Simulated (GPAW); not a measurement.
**W2NCl2 MXene monolayer: work function by functional and basis**

Aim: the work function of both faces of W2NCl2 MXene monolayer, and its spread over functionals and bases.

Method: GPAW, PAW setups; layer in a repeated cell with vacuum, relaxation of atoms and in-plane cell, in the first sound run; inputs show where later runs differ, in GPAW 26.7.0.

This is a report of a sequence of runs, with most program output left out.

**1. Set-up**

The cell holds 5 atoms: 2 Cl, 2 W and 1 N. Cell: a = 3.054 Å, b = 3.054 Å, c = 21.892 Å, α = 90.0°, β = 90.0°, γ = 120.0°. Vacuum lies along c.

**2. Relaxation**

Forces are removed first; all later runs use this geometry.

run.py

```python
import json
import numpy as np
from ase import Atoms
from ase.filters import FrechetCellFilter
from ase.optimize import BFGS
from gpaw import GPAW, PW

slab = Atoms(
    ['Cl', 'W', 'N', 'W', 'Cl'],
    positions=[
        [-0.00000, 1.76317, 8.00000],
        [1.52695, 0.88159, 9.74118],
        [0.00000, 0.00000, 10.94617],
        [-0.00000, 1.76317, 12.15116],
        [1.52695, 0.88159, 13.89234]],
    cell=[[3.05391, 0.0, 0.0], [-1.52695, 2.64476, 0.0], [0.0, 0.0, 21.8923]],
    pbc=[True, True, True])

slab.calc = GPAW(mode=PW(600), xc='PBE', kpts={'size': (12, 12, 1), 'gamma': True},
                 occupations={'name': 'fermi-dirac', 'width': 0.05}, nbands='160%',
                 convergence={'density': 1e-05}, maxiter=200,
                 symmetry={'tolerance': 1e-3}, txt='slab.txt')
result = {}
# The in-plane cell is free; stress needs a cell that repeats along all three vectors
path = []
opt = BFGS(FrechetCellFilter(slab, mask=[1, 1, 0, 0, 0, 1]), maxstep=0.2)
opt.attach(lambda: path.append((slab.get_potential_energy(), slab.positions.tolist(), slab.get_forces().tolist())))
result['relaxed'] = bool(opt.run(fmax=0.02, steps=45))
result['path'] = path
result['cell'] = slab.cell.tolist()
print('in-plane lattice', slab.cell.cellpar().round(4)[[0, 1, 5]])
energy = slab.get_potential_energy()
fermi = slab.calc.get_fermi_level()
v = slab.calc.get_electrostatic_potential().mean((0, 1)) - fermi
n = slab.calc.get_pseudo_density().mean((0, 1))
L = slab.cell[2, 2]
z = np.arange(len(v)) * L / len(v)
low, high = slab.positions[:, 2].min(), slab.positions[:, 2].max()
below, above = np.interp([low - 5.8, high + 5.8], z, v)
slopes = [np.interp(x, z, np.gradient(v, z)) for x in (low - 5.8, high + 5.8)]
eps = np.array([[slab.calc.get_eigenvalues(k, s) for k in range(len(slab.calc.get_ibz_k_points()))]
                for s in range(slab.calc.get_number_of_spins())]) - fermi
top, bottom = eps[eps < 0].max(), eps[eps > 0].min()
dipole = slab.get_dipole_moment()[2]
print(f'energy {energy:.4f} eV, Fermi level {fermi:.4f} eV, dipole {dipole:.5f} e A')
print(f'potential 5.8 A off the faces, from the Fermi level: lower {below:.4f} eV, upper {above:.4f} eV')
print(f'slope of the potential there: lower {slopes[0]:.5f}, upper {slopes[1]:.5f} eV/A')
print(f'nearest levels on the mesh: {top:.4f} and {bottom:.4f} eV')
print('magnetic moment', round(slab.get_magnetic_moment(), 3))
result.update(energy=energy, fermi=fermi, dipole=dipole, below=below, above=above, slopes=slopes, edges=[top, bottom],
              z=z.tolist(), v=v.tolist(), n=n.tolist(), positions=slab.positions.tolist(),
              forces=slab.get_forces(apply_constraint=False).tolist(), moments=slab.get_magnetic_moments().tolist())
json.dump(result, open('result.json', 'w'))
```

The run is started by

```bash
$ OMP_NUM_THREADS=1 OPENBLAS_NUM_THREADS=1 python run.py
```

Run time: 5.7 min. Hardware: 1 thread of AMD EPYC 9B45 (Zen 5), shared host; peak memory 0.41 GiB.

Numbers from this step:

- dipole along the normal: 8.01e-4 e·Å
- levels nearest the Fermi level on the mesh: -0.07240, 0.006587 eV from the Fermi level

The electrostatic potential energy of an electron (without an applied field's), less the Fermi level, planar mean oscillates, so the rows of the table below give means over windows of 2.01 Å about each position, cut where the curve ends. Its maxima inside the range that stand out by 2 % of the span (Å: eV): 8.4: -4.69, 10.4: -6.84, 11.5: -6.84, 13.5: -4.69. Its minima: 7.6: -24.1, 9.5: -28.7, 10.9: -14.5, 12.3: -28.7, 14.3: -24.1.

Table of electrostatic potential energy of an electron (without an applied field's), less the Fermi level, planar mean by z; means over each step:

| z (Å) | electrostatic potential energy of an electron (without an applied field's), less the Fermi level, planar mean (eV) |
| --- | --- |
| 1.00 | 3.91 |
| 3.01 | 3.91 |
| 5.02 | 3.87 |
| 7.03 | -7.29 |
| 9.04 | -15.9 |
| 11.05 | -10.8 |
| 13.06 | -15.6 |
| 15.07 | -5.21 |
| 17.08 | 3.88 |
| 19.09 | 3.91 |
| 21.10 | 3.91 |

The pseudo valence density, planar mean oscillates, so the rows of the table below give means over windows of 1.58 Å about each position, cut where the curve ends. Its maxima inside the range that stand out by 2 % of the span (Å: e/Å³): 7.9: 0.664, 9.5: 1.78, 11.0: 0.760, 12.4: 1.78, 14.0: 0.664. Its minima: 8.6: 0.387, 10.3: 0.534, 11.6: 0.534, 13.3: 0.387.

The pseudo valence density, planar mean by z; means over each step:

| z (Å) | pseudo valence density, planar mean (e/Å³) |
| --- | --- |
| 3.95 | 5.6e-5 |
| 5.53 | 0.00846 |
| 7.11 | 0.401 |
| 8.69 | 0.752 |
| 10.27 | 0.893 |
| 11.85 | 1.01 |
| 13.43 | 0.617 |
| 15.01 | 0.314 |
| 16.59 | 0.00395 |
| 18.17 | 2.9e-5 |

The relaxation lowered the energy of the cell by 0.679 eV (energies extrapolated to zero smearing; the optimiser's log prints free energies). The largest force left on a free atom is 0.016 eV/Å.

**3. Plane waves, PBE**

With the geometry fixed, the planar mean of the potential gives the vacuum level on each side.

This step: GPAW, PAW setups; slab in vacuum (GPAW 26.7.0).

The cell differs from the one that the last finished run ended in (c 21.892 → 22.630 Å).

run.py, as its differences from that of step 2:

```diff
@@ -3,4 +3,2 @@
 from ase import Atoms
-from ase.filters import FrechetCellFilter
-from ase.optimize import BFGS
 from gpaw import GPAW, PW
@@ -10,23 +8,16 @@
     positions=[
-        [-0.00000, 1.76317, 8.00000],
-        [1.52695, 0.88159, 9.74118],
-        [0.00000, 0.00000, 10.94617],
-        [-0.00000, 1.76317, 12.15116],
-        [1.52695, 0.88159, 13.89234]],
-    cell=[[3.05391, 0.0, 0.0], [-1.52695, 2.64476, 0.0], [0.0, 0.0, 21.8923]],
-    pbc=[True, True, True])
+        [0.00000, 1.69170, 8.00000],
+        [1.46506, 0.84586, 9.87600],
+        [-0.00000, -0.00000, 11.31508],
+        [0.00000, 1.69170, 12.75415],
+        [1.46506, 0.84586, 14.63015]],
+    cell=[[2.93013, 0.0, 0.0], [-1.46506, 2.53756, 0.0], [0.0, 0.0, 22.6302]],
+    pbc=[True, True, False])
 
-slab.calc = GPAW(mode=PW(600), xc='PBE', kpts={'size': (12, 12, 1), 'gamma': True},
+slab.calc = GPAW(mode=PW(500), xc='PBE', kpts={'size': (12, 12, 1), 'gamma': True},
                  occupations={'name': 'fermi-dirac', 'width': 0.05}, nbands='160%',
                  convergence={'density': 1e-05}, maxiter=200,
+                 poissonsolver={'dipolelayer': 'xy'},
                  symmetry={'tolerance': 1e-3}, txt='slab.txt')
 result = {}
-# The in-plane cell is free; stress needs a cell that repeats along all three vectors
-path = []
-opt = BFGS(FrechetCellFilter(slab, mask=[1, 1, 0, 0, 0, 1]), maxstep=0.2)
-opt.attach(lambda: path.append((slab.get_potential_energy(), slab.positions.tolist(), slab.get_forces().tolist())))
-result['relaxed'] = bool(opt.run(fmax=0.02, steps=45))
-result['path'] = path
-result['cell'] = slab.cell.tolist()
-print('in-plane lattice', slab.cell.cellpar().round(4)[[0, 1, 5]])
 energy = slab.get_potential_energy()
```

It took 24 s on 1 thread; peak memory 0.25 GiB.

Numbers from this step:

- dipole along the normal: -7.22e-4 e·Å
- levels nearest the Fermi level on the mesh: -0.07292, 0.006551 eV from the Fermi level
- upper work function: 3.923 eV
- lower work function: 3.903 eV

Table of electrostatic potential energy of an electron (without an applied field's), less the Fermi level, planar mean by z:

z (Å), electrostatic potential energy of an electron (without an applied field's), less the Fermi level, planar mean (eV) and a bar from the least value:
```
      0.0        3.9 ##############################
      0.5        3.9 ##############################
      1.0        3.9 ##############################
      1.5        3.9 ##############################
      2.0        3.9 ##############################
      2.5        3.9 ##############################
      3.0        3.9 ##############################
      3.5        3.9 ##############################
      4.0        3.9 ##############################
      4.5        3.9 ##############################
      5.0        3.9 ##############################
      5.5        3.9 ##############################
      6.0        3.8 ##############################
      6.5        3.5 ##############################
      7.0        1.9 ############################
      7.5       -6.7 ####################
      8.0      -23.9 ####
      8.5       -8.5 ##################
      9.0       -6.2 ####################
      9.5      -20.3 #######
     10.0      -27.7 
     10.5      -11.8 ###############
     11.0       -8.4 ##################
     11.5      -11.3 ################
     12.0       -8.8 ##################
     12.5      -24.3 ###
     13.0      -24.7 ###
     13.5       -8.5 ##################
     14.0       -5.9 #####################
     14.5      -21.9 #####
     15.0      -11.5 ###############
     15.5        0.8 ###########################
     16.0        3.3 #############################
     16.5        3.8 ##############################
     17.0        3.9 ##############################
     17.5        3.9 ##############################
     18.0        3.9 ##############################
     18.5        3.9 ##############################
     19.0        3.9 ##############################
     19.5        3.9 ##############################
     20.0        3.9 ##############################
     20.5        3.9 ##############################
     21.0        3.9 ##############################
     21.5        3.9 ##############################
     22.0        3.9 ##############################
     22.5        3.9 ##############################
```

The pseudo valence density, planar mean oscillates, so the rows of the table below give means over windows of 1.51 Å about each position, cut where the curve ends. Its maxima inside the range that stand out by 2 % of the span (Å: e/Å³): 8.3: 0.665, 9.8: 1.76, 11.3: 0.761, 12.8: 1.76, 14.3: 0.665. Its minima: 8.9: 0.396, 10.7: 0.542, 11.9: 0.542, 13.8: 0.396.

Table of pseudo valence density, planar mean by z; means over each step:

z (Å), pseudo valence density, planar mean (e/Å³) and a bar:
```
     3.78       0.00 
     5.29       0.00 
     6.80       0.14 ####
     8.31       0.55 ###############
     9.82       1.08 ##############################
    11.33       0.65 ##################
    12.84       1.08 ##############################
    14.35       0.55 ###############
    15.86       0.13 ####
    17.37       0.00 
    18.88       0.00
```

The potential is flat to 5.1e-4 eV/Å where it is read, so the vacuum is wide enough.

**4. Self-consistent run: xc = "revPBE"**

The same geometry under revPBE, to see how far the functional moves the levels against the vacuum.

run.py, as its differences from that of step 3:

```diff
@@ -16,3 +16,3 @@
 
-slab.calc = GPAW(mode=PW(500), xc='PBE', kpts={'size': (12, 12, 1), 'gamma': True},
+slab.calc = GPAW(mode=PW(500), xc='revPBE', kpts={'size': (12, 12, 1), 'gamma': True},
                  occupations={'name': 'fermi-dirac', 'width': 0.05}, nbands='160%',
```

Elapsed: 24 s, on 1 thread; peak memory 0.25 GiB.

Numbers from this step:

```
dipole along the normal                    : -7.21e-4 e·Å
levels nearest the Fermi level on the mesh : -0.07464, 0.007754 eV from the Fermi level
upper work function                        : 3.807 eV
lower work function                        : 3.787 eV
```

The electrostatic potential energy of an electron (without an applied field's), less the Fermi level, planar mean oscillates, so the rows of the table below give means over windows of 2.07 Å about each position, cut where the curve ends. Its maxima inside the range that stand out by 2 % of the span (Å: eV): 8.8: -4.78, 10.8: -6.86, 11.8: -6.86, 13.9: -4.76. Its minima: 8.0: -24.2, 9.9: -28.9, 11.3: -14.6, 12.7: -28.9, 14.6: -24.1.

Table of electrostatic potential energy of an electron (without an applied field's), less the Fermi level, planar mean by z; means over each step:

z (Å), electrostatic potential energy of an electron (without an applied field's), less the Fermi level, planar mean (eV) and a bar from the least value:
```
     1.03        3.8 ##############################
     3.10        3.8 ##############################
     5.17        3.8 ##############################
     7.24       -6.0 ###############
     9.31      -15.9 
    11.38      -11.0 #######
    13.45      -15.8 
    15.52       -4.4 #################
    17.59        3.8 ##############################
    19.66        3.8 ##############################
    21.73        3.8 ##############################
```

The pseudo valence density, planar mean oscillates, so the rows of the table below give means over windows of 1.51 Å about each position, cut where the curve ends. Its maxima inside the range that stand out by 2 % of the span (Å: e/Å³): 8.3: 0.666, 9.8: 1.76, 11.3: 0.760, 12.8: 1.76, 14.3: 0.666. Its minima: 8.9: 0.396, 10.7: 0.542, 11.9: 0.542, 13.8: 0.396.

Table of pseudo valence density, planar mean by z; means over each step:

z (Å), pseudo valence density, planar mean (e/Å³) and a bar:
```
     3.78       0.00 
     5.29       0.00 
     6.80       0.14 ####
     8.31       0.55 ###############
     9.82       1.08 ##############################
    11.33       0.64 ##################
    12.84       1.08 ##############################
    14.35       0.55 ###############
    15.86       0.13 ####
    17.37       0.00 
    18.88       0.00
```

Force by atom:

| atom | x (eV/Å) | y (eV/Å) | z (eV/Å) | size |
| --- | --- | --- | --- | --- |
| Cl1 | 0.000 | 0.000 | -0.149 | 0.149 |
| W2 | 0.000 | 0.000 | -0.073 | 0.073 |
| N3 | 0.000 | 0.000 | 0.000 | 0.000 |
| W4 | 0.000 | 0.000 | 0.073 | 0.073 |
| Cl5 | 0.000 | 0.000 | 0.149 | 0.149 |

The upper face's work function is 3.807 eV, against 3.923 eV in the first plane-wave PBE run at this geometry.

**5. Self-consistent run: xc = "LDA"**

The same geometry under LDA, to see how far the functional moves the levels against the vacuum.

run.py, as its differences from that of step 4:

```diff
@@ -16,3 +16,3 @@
 
-slab.calc = GPAW(mode=PW(500), xc='revPBE', kpts={'size': (12, 12, 1), 'gamma': True},
+slab.calc = GPAW(mode=PW(500), xc='LDA', kpts={'size': (12, 12, 1), 'gamma': True},
                  occupations={'name': 'fermi-dirac', 'width': 0.05}, nbands='160%',
```

Wall time 23 s (1 thread); peak memory 0.25 GiB.

This step gave:

| Property | Result |
| --- | --- |
| dipole along the normal | -7.22e-4 e·Å |
| levels nearest the Fermi level on the mesh | -0.06869, 0.005872 eV from the Fermi level |
| upper work function | 4.210 eV |
| lower work function | 4.190 eV |

The electrostatic potential energy of an electron (without an applied field's), less the Fermi level, planar mean oscillates, so the rows of the table below give means over windows of 2.07 Å about each position, cut where the curve ends. Its maxima inside the range that stand out by 2 % of the span (Å: eV): 8.8: -4.40, 10.8: -6.45, 11.8: -6.45, 13.9: -4.38. Its minima: 8.0: -23.9, 9.9: -28.4, 11.3: -14.2, 12.7: -28.4, 14.6: -23.9.

Electrostatic potential energy of an electron (without an applied field's), less the Fermi level, planar mean against z; means over each step:

| z (Å) | electrostatic potential energy of an electron (without an applied field's), less the Fermi level, planar mean (eV) |
| --- | --- |
| 1.03 | 4.19 |
| 3.10 | 4.19 |
| 5.17 | 4.17 |
| 7.24 | -5.65 |
| 9.31 | -15.4 |
| 11.38 | -10.6 |
| 13.45 | -15.4 |
| 15.52 | -4.09 |
| 17.59 | 4.19 |
| 19.66 | 4.21 |
| 21.73 | 4.21 |

The upper face's work function is 4.210 eV, against 3.923 eV in the first plane-wave PBE run at this geometry.

**6. Self-consistent run: xc = "vdW-DF2"**

The same geometry under vdW-DF2, to see how far the functional moves the levels against the vacuum (the van der Waals functionals take revPBE setups).

run.py, as its differences from that of step 5:

```diff
@@ -16,3 +16,3 @@
 
-slab.calc = GPAW(mode=PW(500), xc='LDA', kpts={'size': (12, 12, 1), 'gamma': True},
+slab.calc = GPAW(mode=PW(500), xc='vdW-DF2', kpts={'size': (12, 12, 1), 'gamma': True},
                  occupations={'name': 'fermi-dirac', 'width': 0.05}, nbands='160%',
```

Elapsed: 1.8 min, on 1 thread; peak memory 0.41 GiB.

This step gave:

```
dipole along the normal                    : -7.20e-4 e·Å
levels nearest the Fermi level on the mesh : -0.06595, 0.01031 eV from the Fermi level
upper work function                        : 4.409 eV
lower work function                        : 4.389 eV
```

The upper face's work function is 4.409 eV, against 3.923 eV in the first plane-wave PBE run at this geometry.

**7. Self-consistent run: xc = "RPBE"**

The same geometry under RPBE, to see how far the functional moves the levels against the vacuum.

run.py, as its differences from that of step 6:

```diff
@@ -16,3 +16,3 @@
 
-slab.calc = GPAW(mode=PW(500), xc='vdW-DF2', kpts={'size': (12, 12, 1), 'gamma': True},
+slab.calc = GPAW(mode=PW(500), xc='RPBE', kpts={'size': (12, 12, 1), 'gamma': True},
                  occupations={'name': 'fermi-dirac', 'width': 0.05}, nbands='160%',
```

Elapsed: 24 s, on 1 thread; peak memory 0.25 GiB.

Numbers from this step:

- dipole along the normal: -7.21e-4 e·Å
- levels nearest the Fermi level on the mesh: -0.07458, 0.007821 eV from the Fermi level
- upper work function: 3.811 eV
- lower work function: 3.790 eV

The electrostatic potential energy of an electron (without an applied field's), less the Fermi level, planar mean oscillates, so the rows of the table below give means over windows of 2.07 Å about each position, cut where the curve ends. Its maxima inside the range that stand out by 2 % of the span (Å: eV): 8.8: -4.80, 10.8: -6.89, 11.8: -6.89, 13.9: -4.79. Its minima: 8.0: -24.2, 9.9: -28.9, 11.3: -14.6, 12.7: -28.9, 14.6: -24.2.

The electrostatic potential energy of an electron (without an applied field's), less the Fermi level, planar mean by z; means over each step:

| z (Å) | electrostatic potential energy of an electron (without an applied field's), less the Fermi level, planar mean (eV) |
| --- | --- |
| 1.03 | 3.79 |
| 3.10 | 3.79 |
| 5.17 | 3.76 |
| 7.24 | -5.99 |
| 9.31 | -15.9 |
| 11.38 | -11.0 |
| 13.45 | -15.9 |
| 15.52 | -4.43 |
| 17.59 | 3.79 |
| 19.66 | 3.81 |
| 21.73 | 3.81 |

The upper face's work function is 3.811 eV, against 3.923 eV in the first plane-wave PBE run at this geometry.

[end of part 1 of 2]

[Logs are printed without paths, hosts, clocks, repeated set-up lines and the standing remarks that a program may print on its own settings, such as how far it seeks lower states.]

[Hosts, paths, dates, database ids (printed as entryN), source tags and the programs' standing remarks are cut or masked in the printed files.]
